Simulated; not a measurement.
# Formation energy and levels of the vacancy V_Li (site 2) in Li5AuO4 (C2/m)

Aim: at which Fermi levels does V_Li (site 2) in Li5AuO4 (C2/m) change its charge? The model is a cell of 80 host atoms with 1 Li taken out.

Calculated with an electronic-structure code; place-levels on PBEsol runs: charge-transition levels and formation energies with image-charge correction and potential alignment at the atomic sites.

### 1. The starting structure

The cell holds 79 atoms: 39 Li, 8 Au and 32 O. Cell: a = 9.403 Å, b = 9.404 Å, c = 9.396 Å, α = 90.0°, β = 102.9°, γ = 90.0°. It derives from Li5AuO4 (space group C2/m). Nearest the centre at fractional (0.250, 0.500, 0.500): O15 at 2.03 Å, O19 at 2.03 Å, O33 at 2.03 Å, O37 at 2.03 Å, Li24 at 2.66 Å, Li26 at 2.66 Å, Au11 at 2.93 Å, Au70 at 2.93 Å.

Coordinates:

```xyz
79
Lattice="9.4027 0.0000 -0.0255 0.0000 9.4041 0.0000 -2.0756 0.0000 9.1636" Properties=species:S:1:pos:R:3 pbc="T T T"
Li   -0.5189    7.4521    2.2909
Li    1.8318    2.7501    2.2845
Li    0.0000    2.6571    0.0000
Li    2.3507    7.3591   -0.0064
Li    0.0000    6.7470    0.0000
Li    2.3507    2.0449   -0.0064
Li   -0.5189    1.9519    2.2909
Li    1.8318    6.6540    2.2845
Li    0.0000    0.0000    0.0000
Li    2.3507    4.7020   -0.0064
Au   -0.5189    4.7020    2.2909
Au    1.8318    0.0000    2.2845
O     0.9429    8.0179    1.1430
O     3.2936    3.3159    1.1366
O     0.3699    3.3159    3.4324
O     2.7206    8.0179    3.4260
O     0.9429    1.3861    1.1430
O     3.2936    6.0882    1.1366
O     0.3699    6.0882    3.4324
O     2.7206    1.3861    3.4260
Li   -1.5567    7.4521    6.8727
Li    0.7940    2.7501    6.8663
Li   -1.0378    2.6571    4.5818
Li    1.3129    7.3591    4.5754
Li   -1.0378    6.7470    4.5818
Li    1.3129    2.0449    4.5754
Li   -1.5567    1.9519    6.8727
Li    0.7940    6.6540    6.8663
Li   -1.0378    0.0000    4.5818
Au   -1.5567    4.7020    6.8727
Au    0.7940    0.0000    6.8663
O    -0.0949    8.0179    5.7248
O     2.2558    3.3159    5.7184
O    -0.6679    3.3159    8.0142
O     1.6828    8.0179    8.0078
O    -0.0949    1.3861    5.7248
O     2.2558    6.0882    5.7184
O    -0.6679    6.0882    8.0142
O     1.6828    1.3861    8.0078
Li    4.1824    7.4521    2.2782
Li    6.5331    2.7501    2.2718
Li    4.7013    2.6571   -0.0127
Li    7.0520    7.3591   -0.0191
Li    4.7013    6.7470   -0.0127
Li    7.0520    2.0449   -0.0191
Li    4.1824    1.9519    2.2782
Li    6.5331    6.6540    2.2718
Li    4.7013    0.0000   -0.0127
Li    7.0520    4.7020   -0.0191
Au    4.1824    4.7020    2.2782
Au    6.5331    0.0000    2.2718
O     5.6443    8.0179    1.1303
O     7.9950    3.3159    1.1239
O     5.0713    3.3159    3.4197
O     7.4219    8.0179    3.4133
O     5.6443    1.3861    1.1303
O     7.9950    6.0882    1.1239
O     5.0713    6.0882    3.4197
O     7.4219    1.3861    3.4133
Li    3.1446    7.4521    6.8599
Li    5.4953    2.7501    6.8536
Li    3.6635    2.6571    4.5691
Li    6.0142    7.3591    4.5627
Li    3.6635    6.7470    4.5691
Li    6.0142    2.0449    4.5627
Li    3.1446    1.9519    6.8599
Li    5.4953    6.6540    6.8536
Li    3.6635    0.0000    4.5691
Li    6.0142    4.7020    4.5627
Au    3.1446    4.7020    6.8599
Au    5.4953    0.0000    6.8536
O     4.6065    8.0179    5.7121
O     6.9572    3.3159    5.7057
O     4.0334    3.3159    8.0015
O     6.3841    8.0179    7.9951
O     4.6065    1.3861    5.7121
O     6.9572    6.0882    5.7057
O     4.0334    6.0882    8.0015
O     6.3841    1.3861    7.9951
```

Known beforehand: the electronic dielectric constant, principal values (3.02, 4.18, 4.33), and the static one, principal values (5.41, 8.74, 10.09), from a response run on this crystal (DFPT, PBEsol) at that run's own cell.

The cell's shortest repeat is 9.4 Å.

### 2. The runs of each charge state

Levels follow from differences of total energies between charge states, each relaxed by itself.

Each atom starts 0.05 Å or so off its site in a random direction: a symmetric start keeps its symmetry, and would miss off-centre moves and Jahn–Teller distortions. Forces are taken at one point at (¼, ¼, ¼). The cell holds 1 electron more than the neutral one, with a uniform background that keeps it neutral on the whole.

The sampling was tested on the host first: at the k-points planned (1x1x1 shifted 0.25 0.25 0.25) its energy lies 0.000 eV an atom from the dense-mesh value, under the bound of 0.02 eV set for this test; that bounds the host's error, not the defect's.

One of the inputs; charge, spin and start change from state to state.

qm1.relax/input.yaml reads:

```yaml
crystal:
  lattice:
    - [4.70134262, 0.0, -0.01274326]
    - [0.0, 9.40405317, 0.0]
    - [-1.03781253, 0.0, 4.58179354]
  atoms:
    - { symbol: Li, position: [0.0, 0.7924353, 0.5] }
    - { symbol: Li, position: [0.5, 0.2924353, 0.5] }
    - { symbol: Li, position: [0.0, 0.28254642, 0.0] }
    - { symbol: Li, position: [0.5, 0.78254642, 0.0] }
    - { symbol: Li, position: [0.0, 0.71745358, 0.0] }
    - { symbol: Li, position: [0.5, 0.21745358, 0.0] }
    - { symbol: Li, position: [0.0, 0.2075647, 0.5] }
    - { symbol: Li, position: [0.5, 0.7075647, 0.5] }
    - { symbol: Li, position: [0.0, 0.0, 0.0] }
    - { symbol: Li, position: [0.5, 0.5, 0.0] }
    - { symbol: Au, position: [0.0, 0.5, 0.5] }
    - { symbol: Au, position: [0.5, 0.0, 0.5] }
    - { symbol: O, position: [0.25579724, 0.85260183, 0.25018147] }
    - { symbol: O, position: [0.75579724, 0.35260183, 0.25018147] }
    - { symbol: O, position: [0.24420276, 0.35260183, 0.74981853] }
    - { symbol: O, position: [0.74420276, 0.85260183, 0.74981853] }
    - { symbol: O, position: [0.25579724, 0.14739817, 0.25018147] }
    - { symbol: O, position: [0.75579724, 0.64739817, 0.25018147] }
    - { symbol: O, position: [0.24420276, 0.64739817, 0.74981853] }
    - { symbol: O, position: [0.74420276, 0.14739817, 0.74981853] }
  supercell: [2, 1, 2]
  defects: [{ vacancy: 29 }]
total_charge: -1
basis:
  ecutwfc: 420
  xc_grid: 2
hamiltonian:
  xc: pbesol
kpoints:
  mp_grid: { grid: [1, 1, 1], shift: [0.25, 0.25, 0.25] }
scf:
  occupations: { method: fixed }
  max_iter: 100
output:
  forces: true
  charged_corrections:
    epsilon: [[3.54, 0.0, 0.64], [0.0, 4.18, 0.0], [0.64, 0.0, 3.81]]
    static_epsilon: [[7.29, 0.0, 2.29], [0.0, 8.74, 0.0], [2.29, 0.0, 8.21]]
relax:
  f_tol: 0.02
  max_steps: 80
  random_displacement: { amplitude: 0.05, seed: 9241 }
checkpoint:
  write: "../qm1.relax.run"
  compress: false
  write_wavefunctions: true
  write_every: 100000
```

On the command line:

```bash
> dft run input.yaml --threads 4 --pin off --max-ram 7536MiB --backend cpu --events-out ev --progress --plain --runs-dir out
```

The relaxed structure is kept and the sampling changed to a 2×2×2 shifted mesh.

The run of this state that the levels use, under PBEsol:

qm1.point/input.yaml reads:

```yaml
crystal:
  checkpoint: "../qm1.relax.run"
  host: checkpoint
total_charge: -1
basis:
  ecutwfc: 420
  xc_grid: 2
hamiltonian:
  xc: pbesol
kpoints:
  mp_grid: { grid: [2, 2, 2], shift: [0.5, 0.5, 0.5] }
scf:
  occupations: { method: fermi_dirac, width: 0.01 }
  max_iter: 100
output:
  forces: true
  eigenvalues: true
  charged_corrections:
    epsilon: [[3.54, 0.0, 0.64], [0.0, 4.18, 0.0], [0.64, 0.0, 3.81]]
    static_epsilon: [[7.29, 0.0, 2.29], [0.0, 8.74, 0.0], [2.29, 0.0, 8.21]]
    defect_position: [0.25, 0.5, 0.5]
  eigenstates: { localisation: true }
  populations: true
  band_densities: [{ bands: [v1, v1] }, { bands: [c1, c1] }]
  write_density: true
  write_potential: true
  volumetric_format: npy
  elf: true
checkpoint:
  read: "../qm1.relax.run"
  write: "../qm1.point.run"
  compress: false
  write_wavefunctions: false
  write_every: 100000
```

Relaxations under PBEsol at one point at (¼, ¼, ¼); times on 4 threads of Intel Xeon Platinum 8223CL at 3.00GHz (Skylake/Cascade Lake), shared host:

| charge | moment (μB) | occupations | outcome | steps | largest displacement against the far atoms (Å) | time |
| --- | --- | --- | --- | --- | --- | --- |
| −1 | 0 | fixed | converged | 5 | 0.23 | 46 s |
| 0 | 1 | fixed | converged | 4 | 0.13 | 89 s |
| +1 | 0 | fixed | not converged | - | - | 50 s |
| +1 | 0 | fermi-dirac | converged | 5 | 0.12 | 45 s |
| +1 | 2 | fixed | not converged | - | - | 1.8 min |
| +1 | 2 | fermi-dirac | converged | 4 | 0.13 | 1.8 min |

Single points under PBEsol at a 2×2×2 shifted mesh; times on 4 threads of Intel Xeon Platinum 8223CL at 3.00GHz (Skylake/Cascade Lake), shared host:

| charge | moment (μB) | occupations | outcome | time |
| --- | --- | --- | --- | --- |
| −1 | 0 | fermi-dirac | converged | 61 s |
| 0 | 1 | fermi-dirac | converged | 2.5 min |
| +1 | 0 | fermi-dirac | converged | 75 s |
| +1 | 2 | fermi-dirac | converged | 2.7 min |

Distances (Å) from the ideal centre to the nearest atoms after relaxation with PBEsol:

| charge | moment (μB) | 1. | 2. | 3. | 4. | 5. | 6. |
| --- | --- | --- | --- | --- | --- | --- | --- |
| −1 | 0 | O 2.17 | O 2.17 | O 2.17 | O 2.17 | Li 2.43 | Li 2.43 |
| 0 | 1 | O 2.14 | O 2.14 | O 2.15 | O 2.15 | Li 2.53 | Li 2.53 |
| +1 | 0 | O 2.13 | O 2.14 | O 2.14 | O 2.15 | Li 2.55 | Li 2.56 |
| +1 | 2 | O 2.14 | O 2.15 | O 2.15 | O 2.16 | Li 2.53 | Li 2.54 |

### 3. Placing the levels, PBEsol

A charged cell interacts with its images and the background, and its potential has another zero than the host's. place-levels removes the first by a point-charge model, screened by the static dielectric constant since the ions have relaxed around the charge, and the second by comparing potentials at atoms far from the defect.

The host is a run of the defect-free crystal in the same cutoffs, grids and k-points, so that basis and sampling errors cancel in part in the differences. Its band edges come from a run of the primitive cell that searches the zone for them. The host is run in a cell of 20 atoms on a matching mesh. Chemical potentials are energies per atom of Li (bcc), run with the same functional and cutoff.

levels.point.yaml reads:

```yaml
host:
  run: host.point.run
  levels_from: { run: edges.point.run }
states: [qm1.point.run, q0_M1.point.run, qp1.point.run, qp1_M2.point.run]
geometry_from:
  qm1.point.run: qm1.relax.run
  q0_M1.point.run: q0_M1.relax.run
  qp1.point.run: qp1.relax_smeared.run
  qp1_M2.point.run: qp1_M2.relax_smeared.run
  host.point.run: host.relax.run
chemical_potentials:
  Li:
    energy: -202.99658
    dataset: "<sha256 of the dataset>"
epsilon:
  - [3.54, 0.0, 0.64]
  - [0.0, 4.18, 0.0]
  - [0.64, 0.0, 3.81]
static_epsilon:
  - [7.29, 0.0, 2.29]
  - [0.0, 8.74, 0.0]
  - [2.29, 0.0, 8.21]
vertical:
  - { from: qm1.point.run, to: qm1.point_neutral.run }
  - { from: qp1.point.run, to: qp1.point_neutral.run }
  - { from: qp1_M2.point.run, to: qp1_M2.point_neutral.run }
```

On the command line:

```bash
> dft place-levels levels.point.yaml -- --threads 4 --pin off --max-ram 7536MiB
```

Numbers of over 12 decimals in the logs are rounded to 6 here.

What it wrote:

```text
[... repeated set-up lines and file paths are left out, and long positions are rounded to six places ...]
(+1/0) 0.026 eV beneath the valence edge (-0.277 eV without the band-filling correction), in the valence band
(0/-1) 0.422 eV above the valence edge, 1.627 eV under the conduction edge
formation energy of charge +1: +4.207 eV with the Fermi level at the valence edge
formation energy of charge 0: +4.182 eV with the Fermi level at the valence edge
formation energy of charge -1: +4.604 eV with the Fermi level at the valence edge
vertical -1 to 0: no energy, since no alignment is typed
  the change from vertical[0].from (qm1.point.run) to vertical[0].to (qm1.point_neutral.run): by its potential at epsilon [[3.54, 0, 0.64], [0, 4.18, 0], [0.64, 0, 3.81]] it stands at 0.251 0.500 0.499, with an rms radius of about 4.6 Å (2.7 2.2 3.0 Å across [...]
vertical +1 to 0: no energy, since no alignment is typed
  the change from vertical[1].from (qp1.point.run) to vertical[1].to (qp1.point_neutral.run): by its potential at epsilon [[3.54, 0, 0.64], [0, 4.18, 0], [0.64, 0, 3.81]] it stands at 0.252 0.500 0.489, with an rms radius of about 6.5 Å (3.2 3.9 4.1 Å across [...]
vertical +1 to 0: no energy, since no alignment is typed
  the change from vertical[2].from (qp1_M2.point.run) to vertical[2].to (qp1_M2.point_neutral.run): by its potential at epsilon [[3.54, 0, 0.64], [0, 4.18, 0], [0.64, 0, 3.81]] it stands at 0.252 0.500 0.491, with an rms radius of about 6.8 Å (3.7 3.8 4.2 Å [...]
  edges by pbesol of host.levels_from (edges.point.run), its mesh sampled to repeats of 28.19 Å (the valence edge +0.066 eV and the conduction edge -0.123 eV from those of the host's own run), gap 2.050 eV; the host is sampled to repeats of 23.43 Å
  the defect's cells are sampled to repeats of 23.43 Å, like sampling
  charge +1: -129965.6948 eV with its correction of +0.039 eV, at epsilon [[7.29, 0, 2.29], [0, 8.74, 0], [2.29, 0, 8.21]], aligned at sites: -0.2432 eV, mean over 37 atomic sites at or beyond 4.70 Å from the defect at [0.2500, 0.5000, 0.5000], with +0.002050 [...]
  states[2] (qp1.point.run): levels filled in part (TS 0.007 eV): its energy is of no whole electron's
  charge 0: +0.000 eV for its dipole among its images, +0.000 omitted
  charge -1: -129954.5074 eV with its correction of +0.377 eV, at epsilon [[7.29, 0, 2.29], [0, 8.74, 0], [2.29, 0, 8.21]], aligned at sites: -0.0947 eV, mean over 37 atomic sites at or beyond 4.70 Å from the defect at [0.2500, 0.5000, 0.5000], with -0.004523 [...]
  charge +1: states[3] (qp1_M2.point.run) stands 0.026 eV higher, with a moment of 2.00 μB against 0.00
  states[3] (qp1_M2.point.run): levels filled in part (TS 0.006 eV): its energy is of no whole electron's
  of states[2] (qp1.point.run): it parts from the run at its places by a charge that spreads by about 4.1 Å along one vector (1.6 Å or more is wide), by its potential at epsilon [[3.54, 0, 0.64], [0, 4.18, 0], [0.64, 0, 3.81]], taken for that of held ions [...]
  of states[1] (q0_M1.point.run): its displacements don't fall off away from the defect: farther atoms stand 0.011 Å off the host's places. [...]
  of states[0] (qm1.point.run): it parts from the run at its places by a charge that spreads by about 3 Å along one vector (1.6 Å or more is wide), by its potential at epsilon [[3.54, 0, 0.64], [0, 4.18, 0], [0.64, 0, 3.81]], taken for that of held ions (one [...]
  of states[3] (qp1_M2.point.run): it parts from the run at its places by a charge that spreads by about 4.2 Å along one vector (1.6 Å or more is wide), by its potential at epsilon [[3.54, 0, 0.64], [0, 4.18, 0], [0.64, 0, 3.81]], taken for that of held ions [...]
  of vertical[0].from (qm1.point.run): its displacements don't fall off away from the defect: farther atoms stand 0.025 Å off the host's places. [...]
  vertical[0].to (qm1.point_neutral.run): levels filled in part (TS 0.002 eV): its energy is of no whole electron's
  of vertical[0].to (qm1.point_neutral.run): its displacements don't fall off away from the defect: farther atoms stand 0.025 Å off the host's places. [...]
  vertical[1].from (qp1.point.run): levels filled in part (TS 0.007 eV): its energy is of no whole electron's
  of vertical[1].from (qp1.point.run): it parts from the run at its places by a charge that spreads by about 4.1 Å along one vector (1.6 Å or more is wide), by its potential at epsilon [[3.54, 0, 0.64], [0, 4.18, 0], [0.64, 0, 3.81]], taken for that of held [...]
  vertical[2].from (qp1_M2.point.run): levels filled in part (TS 0.006 eV): its energy is of no whole electron's
  of vertical[2].from (qp1_M2.point.run): its displacements don't fall off away from the defect: farther atoms stand 0.013 Å off the host's places. [...]
  of vertical[2].to (qp1_M2.point_neutral.run): its displacements don't fall off away from the defect: farther atoms stand 0.013 Å off the host's places. [...]
```

The job ended after 0.73 s (4 threads of Intel Xeon Platinum 8223CL at 3.00GHz (Skylake/Cascade Lake), shared host).

Under PBEsol the gap is 2.05 eV, (+1/0) -0.03 (outside the gap) (with band filling), (0/−1) 0.42 eV.

[end of part 1 of 2]

[Logs are printed without paths, hosts, clocks, repeated set-up lines and the standing remarks that a program may print on its own settings, such as how far it seeks lower states.]

[Hosts, paths, dates, database ids (printed as entryN), source tags and the programs' standing remarks are cut or masked in the printed files.]

[Where a table of states has a column of steps, it counts the stored structures, which are thinned; the runs took as many ionic steps or more.]

[A defect's name tells the site on which it was built; relaxed atoms can leave that site.]

[For some hosts the program warned that the k-mesh of the response run may be too coarse for force constants and the static dielectric constant; such warnings are not shown here.]
